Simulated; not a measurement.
Records of electronic-structure calculations.

```
Simulated STM of Pt(111)-(2x2)-Sn, hcp site
1.0
     5.54372    0.00000    0.00000
     2.77186    4.80100    0.00000
     0.00000    0.00000   26.09267
Pt Sn
16 1
Direct
  0.00000 0.00000 0.32576
  0.00000 0.50000 0.32576
  0.50000 0.00000 0.32576
  0.50000 0.50000 0.32576
  0.16667 0.16667 0.41250
  0.16667 0.66667 0.41250
  0.66667 0.16667 0.41250
  0.66667 0.66667 0.41250
  0.33333 0.33333 0.50011
  0.33353 0.83323 0.49972
  0.83323 0.33353 0.49972
  0.83323 0.83323 0.49972
  0.00000 0.00000 0.58773
  0.99346 0.50327 0.58995
  0.50327 0.99346 0.58995
  0.50327 0.50327 0.58995
  0.33333 0.33333 0.67049
# method: plane-wave DFT, PBE-D3(BJ), built-in PAW; Tersoff-Hamann images (and 3 further levels or steps)
# program: unnamed code
# settings of one run: cutoff 420 eV, 12×12×1 k-mesh, Fermi-Dirac occupations, smearing width 0.05 eV, surface Pt(111)-(2x2)-Sn, hcp site, biases (-0.2, -0.7, -1.5, 0.2, 0.7, 1.5) V, heights (2.5, 4) Å, PAW set soft 2
# cost: 6 runs, 5.7 min in all on 8 threads of Arm Neoverse V2, shared host (the runs of this entry)
# notes: The program’s warnings: xc potential rough in thin density. The in-plane cell was held at the value typed in, not relaxed. Spin-orbit coupling is left out, which matters for the bands of elements this heavy.
# work function: 4.29 eV
# filled states, sample bias -0.2 V, setpoint the mean density at 4 Å: corrugation 0.90 Å, highest over Sn
# filled states, sample bias -0.7 V, setpoint the mean density at 4 Å: corrugation 0.90 Å, highest over Sn
# filled states, sample bias -1.5 V, setpoint the mean density at 4 Å: corrugation 0.91 Å, highest over Sn
# empty states, sample bias +0.2 V, setpoint the mean density at 2.5 Å: corrugation 1.3 Å, highest over Sn
# empty states, sample bias +0.2 V, setpoint the mean density at 4 Å: corrugation 0.84 Å, highest over Sn
# empty states, sample bias +0.7 V, setpoint the mean density at 2.5 Å: corrugation 1.5 Å, highest over Sn
# empty states, sample bias +0.7 V, setpoint the mean density at 4 Å: corrugation 0.71 Å, highest over Sn
# empty states, sample bias +1.5 V, setpoint the mean density at 2.5 Å: corrugation 1.5 Å, highest over Sn
# empty states, sample bias +1.5 V, setpoint the mean density at 4 Å: corrugation 0.63 Å, highest over Sn
```

[Logs are printed without paths, hosts, clocks, repeated set-up lines and the standing remarks that a program may print on its own settings, such as how far it seeks lower states.]

[Hosts, paths, dates, database ids (printed as entryN), source tags and the programs' standing remarks are cut or masked in the printed files.]
